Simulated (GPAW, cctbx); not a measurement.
# How far are the atoms of Zn3WS4 from free atoms?

Aim: compute the bonding part of the density of Zn3WS4, find which reflections carry it, and see how it biases an ordinary refinement.

The start was made by putting kin elements into a known structure type; the compound need not exist, or be stable, in this form. All numbers below are calculated.

### 1. Relax the structure

The density hangs on the geometry, so cell and atoms are relaxed first, with the symmetry held. The cutoff is set higher than for the density because stress converges slowly with plane waves.

Settings: GPAW 26.7.0, PBE, 570 eV, 3×3×3 k-points, Fermi–Dirac width 0.05 eV, BFGS to 0.03 eV/Å.

```text
cell
1.0
     5.648000000    0.000000000    0.000000000
     0.000000000    5.648000000    0.000000000
     0.000000000    0.000000000    5.648000000
W Zn S
1 3 4
Direct
0.000000000 0.000000000 0.000000000
0.000000000 0.500000000 0.500000000
0.500000000 0.000000000 0.500000000
0.500000000 0.500000000 0.000000000
0.251900000 0.251900000 0.251900000
0.251900000 0.748100000 0.748100000
0.748100000 0.251900000 0.748100000
0.748100000 0.748100000 0.251900000
```

```console
$ OMP_NUM_THREADS=1 mpirun -n 4 gpaw python run.py > gpaw.log
```

```text
BFGS:    0      -33.137672        1.036893
BFGS:    1      -33.229190        0.892309
BFGS:    2      -33.489074        0.655318
BFGS:    3      -33.523086        0.370710
BFGS:    4      -33.531878        0.344435
BFGS:    5      -33.610205        0.119934
BFGS:    6      -33.612395        0.033874
BFGS:    7      -33.612564        0.000643
cell  5.4816 5.4816 5.4816  90.00 90.00 90.00
volume 164.707 A^3, largest force 0.000 eV/A, largest stress 0.01 GPa
```

After 7 steps the volume has changed by -8.6 % and the energy by -0.475 eV; the largest stress left is 0.01 GPa. It took 90 s on 4 cores of Arm Neoverse V1 (shared host), peak memory 1.1 GiB.

Relaxed structure: P-43m (no. 215), a = 5.4816 Å, b = 5.4816 Å, c = 5.4816 Å, α = 90.00°, β = 90.00°, γ = 90.00°.

| atom | mult. | x | y | z |
| --- | --- | --- | --- | --- |
| W1 | 1 | 0 | 0 | 0 |
| Zn1 | 3 | 0 | 1/2 | 1/2 |
| S1 | 4 | 0.2458 | 0.2458 | 0.2458 |

### 2. The all-electron density

X-rays see the whole electron density, so the PAW density is rebuilt with its core regions. Subtracting spherical free atoms from the same code cancels the cores and leaves the deformation density Δρ, the part due to bonding.

Settings: PBE, 450 eV, 4×4×4 k-points, Fermi–Dirac width 0.05 eV; primitive cell of 8 atoms.

```console
$ OMP_NUM_THREADS=1 mpirun -n 4 gpaw python run.py > gpaw.log
```

```text
|iter:   1|       0s |  -34.820643 | +0.97 |       |
|iter:   2|       1s |  -34.669593 | +0.40 | -1.17 |
|iter:   3|       3s |  -33.573206 | -0.10 | -1.22 |
...
|iter:  18|      19s |  -33.607587c| -6.48 | -6.34c|
|iter:  19|      20s |  -33.607587c| -6.97 | -6.93c|
|iter:  20|      21s |  -33.607587c| -7.64c| -6.46c|
```

```text
grid (54, 54, 54)  electrons 228.000  moved by bonding 1.907 e
deformation density beyond 0.5 A of the nuclei: max 0.420, min -0.416 e/A^3
atom        x       y       z   Voronoi charge  moment
W 1    0.0000  0.0000  0.0000      0.139       0.00
Zn2    0.0000  0.5000  0.5000      0.262       0.00
Zn3    0.5000  0.0000  0.5000      0.262       0.00
Zn4    0.5000  0.5000  0.0000      0.262       0.00
S 5    0.2458  0.2458  0.2458     -0.231       0.00
S 6    0.2458  0.7542  0.7542     -0.231       0.00
S 7    0.7542  0.2458  0.7542     -0.231       0.00
S 8    0.7542  0.7542  0.2458     -0.231       0.00
mean inner potential of superposed free atoms 14.692 V
total magnetic moment 0.000 muB
```

Deformation density in a plane through the shortest contact of the W atom at the origin, in 0.01 e/Å³ (clipped at ±99); x from -1.6 to 3.9 Å, y from 2.4 down to -2.4 Å:

```text
 11   2   .   .  -6  -2  -1  -1  -1  -1  -1  -1  -1  -1  -1  -1
  9   0   .   .  -3   0   0  -1  -1  -1  -1  -1  -1  -1  -1  -1
  4   1   6  14  11   5   2   0   0  -1  -1  -1   0   0  -1  -1
  1   4  12  15  10   7   4   2   1   0  -1   0   1   1   0  -1
 -1   0   2  -4 -14  14  12   6   5   1  -4  -2   2   2   0  -1
 -3  -7  -9  -9   .  21  12   4  12   7  -7   .  -1   0   0  -1
 -5 -12 -18  -6   .   . -34  -2  16  12   .   .  -8  -3  -1  -1
 -3  -7  -4  29   .  -4  -7   1  11   7  -4   .   3   1   0  -1
 -1  -1   5  16   5 -17 -12  -2   3   3   3   9  11   5   1  -1
 -1   0   2   3  -5 -11  -8  -3   0   1   3   7   6   1  -1  -1
 -1   0   0   0  -2  -4  -4  -2  -1  -1   0  -2  -6  -6  -6  -3
 -1  -1  -1  -1  -1  -2  -1  -1  -1  -2  -3  -5   .   .  -2  -4
 -1  -1  -1  -1  -1  -1  -1  -1  -1  -2  -3  -4   .   .   .  -5
```

Atoms in or within 0.15 Å of the plane: W (0.0, 0.0), Zn (3.2, -2.2), S (2.3, 0.0), S (-0.8, 2.2) Å. Dots mark points within about 0.45 Å of a nucleus; large values next to them are atomic features.

S gains most (-0.23 e) and Zn loses most (+0.26 e), as electronegativity suggests. Such charges fall far short of formal ones, since overlapping free atoms already put density on their neighbours. Along the shortest contact from the W atom at the map's origin, W–S at 2.33 Å, Δρ is +0.10 e/Å³ at the midpoint and highest, +0.18, 1.44 Å from W (points within 0.5 Å of a nucleus left out): the build-up leans to one atom, as in a polar bond or on the flank of an anion. At the midpoints of other shortest contacts it is +0.09 (Zn–S, 2.39 Å) e/Å³. Point values carry grid noise of about 0.01 e/Å³. The run needed 20 iterations, 28 s.

### 3. From the density to structure factors

The Fourier components of Δρ, added to those of the free atoms, give the static X-ray structure factors; the Mott–Bethe relation turns them into the Fourier components V of the potential that fast electrons feel.

```text
static structure factors of the conventional cell: F in electrons, V (Mott-Bethe) in volts
   h  k  l      d  |F| table  |F| free   |F| DFT   change   |V| free  |V| DFT  change %
   0  1  0  5.4816    43.704    43.656    43.883    0.228     1.700    1.510    -11.2
   0  1  1  3.8761    40.853    40.816    41.009    0.193     1.350    1.269     -6.0
   1  1  1  3.1648   151.264   151.206   151.328    0.122     7.145    7.061     -1.2
   0  2  0  2.7408    92.190    91.921    91.459   -0.461     1.708    1.804      5.6
   0  2  1  2.4514    36.911    36.918    36.992    0.073     0.902    0.890     -1.4
   1  2  1  2.2379    37.431    37.444    37.422   -0.022     0.931    0.931      0.1
   0  2  2  1.9380   164.000   163.549   163.253   -0.296     6.718    6.749      0.5
   0  3  0  1.8272    32.710    32.719    32.876    0.157     0.578    0.563     -2.5
   1  2  2  1.8272    36.705    36.721    36.635   -0.085     0.833    0.841      1.0
   0  3  1  1.7334    35.146    35.161    35.244    0.082     0.728    0.721     -0.9
   1  3  1  1.6528   122.690   122.197   121.920   -0.277     4.165    4.191      0.6
   2  2  2  1.5824    79.970    79.419    79.560    0.141     1.453    1.444     -0.6
   0  3  2  1.5203    36.654    36.680    36.651   -0.029     0.796    0.798      0.2
   1  3  2  1.4650    33.657    33.683    33.630   -0.052     0.634    0.638      0.5
```

The largest X-ray change is -0.46 e on 020, 0.5 % of |F|. For electrons V goes as (Z − F)/g², so a change of F counts against Z − F, which is small at low angle and wherever the atoms' terms cancel: |V| of 010 moves by -11.2 % (1.70 to 1.51 V) against +0.5 % in |F|. The last three rows still change by up to 0.14 e; the table stops while the angles are still low. The tabulated Hartree–Fock atoms differ from the free DFT atoms by up to 0.55 e, so the choice of reference atom matters too.

### 4. How cheap can the run be?

Cutoff and k-mesh: one is changed at a time, to find what the result needs.

| run | ΔF 020 (e) | ΔF 022 (e) | ΔF 131 (e) | q(S) (e) | moved (e) | time |
| --- | --- | --- | --- | --- | --- | --- |
| 450 eV 4×4×4 | -0.461 | -0.296 | -0.277 | -0.231 | 1.907 | 28 s |
| 250 eV 4×4×4 | -0.476 | -0.316 | -0.282 | -0.223 | 1.944 | 13 s |
| 350 eV 4×4×4 | -0.464 | -0.302 | -0.280 | -0.225 | 1.911 | 20 s |
| 750 eV 4×4×4 | -0.462 | -0.294 | -0.276 | -0.230 | 1.913 | 48 s |
| 450 eV 2×2×2 | -0.498 | -0.277 | -0.280 | -0.231 | 1.835 | 16 s |
| 450 eV 3×3×3 | -0.430 | -0.308 | -0.275 | -0.234 | 2.018 | 16 s |

Within 0.01 e of the base on all three: 350 eV 4×4×4 and 750 eV 4×4×4. The largest error, 0.037 e, comes with 450 eV 2×2×2. Times are from shared hosts.

### 5. What a spherical-atom refinement makes of it

Routine crystallography fits spherical atoms. To see the bias, intensities are simulated from tabulated atoms plus the DFT change ΔF, so that bonding alone can misfit (7520 reflections of the full sphere, merged to the counts below, to 0.45 Å, 1.5 % proportional noise plus counting noise, assumed isotropic U as listed, Δρ smeared by the mean U) and refined with cctbx over different ranges.

```
                    range  data      R1  GooF  U W1 (true 0.0056)  U Zn1 (true 0.008)  U S1 (true 0.0098)  largest shift (Å)  Δρ max, min (e/Å³)
                 all data   403  0.0034  1.08              0.0056              0.0080              0.0097             0.0002         0.50, -0.37
 low resolution, d > 0.84    76  0.0027  1.21              0.0056              0.0079              0.0096             0.0002         0.15, -0.10
     high order, d < 0.75   301  0.0039  1.07              0.0056              0.0080              0.0097             0.0004         0.43, -0.25
occupancies free, d > 0.7   122  0.0028  1.17              0.0056              0.0080              0.0097             0.0002         0.20, -0.16
```

With all data GooF is 1.08, so at this noise the bonding hardly shows; the top residual peak lies 2.41 Å from S and 2.41 Å from S. No U is off by more than 3 s.u. at low resolution. With W1 held at 1 and the scale free, the other occupancies refine to Zn1 1.000(0.001) and S1 1.001(0.005), within three s.u. of full.

### 6. Answer

Bonding moves 1.91 e in the primitive cell of Zn3WS4 and changes the structure factors of the conventional cell in the table above by at most 0.46 e (020, 0.5 %), and among reflections above 2 % of the strongest by up to 0.5 % (010). The shortest bond, W–S, has Δρ = +0.10 e/Å³ at its midpoint, on a slope that rises towards one atom. Within 0.01 e of the base on all three: 350 eV 4×4×4 and 750 eV 4×4×4. The largest error, 0.037 e, comes with 450 eV 2×2×2. With all data GooF is 1.08, so at this noise the bonding hardly shows. Limits: static density, frozen cores, no spin–orbit coupling.

[Outputs are excerpts: Python notices, other lines and further rows are left out; steps that failed or that the build refused (PBEsol, TPSS) are not shown.]

[Logs are printed without paths, hosts, clocks, repeated set-up lines and the standing remarks that a program may print on its own settings, such as how far it seeks lower states.]
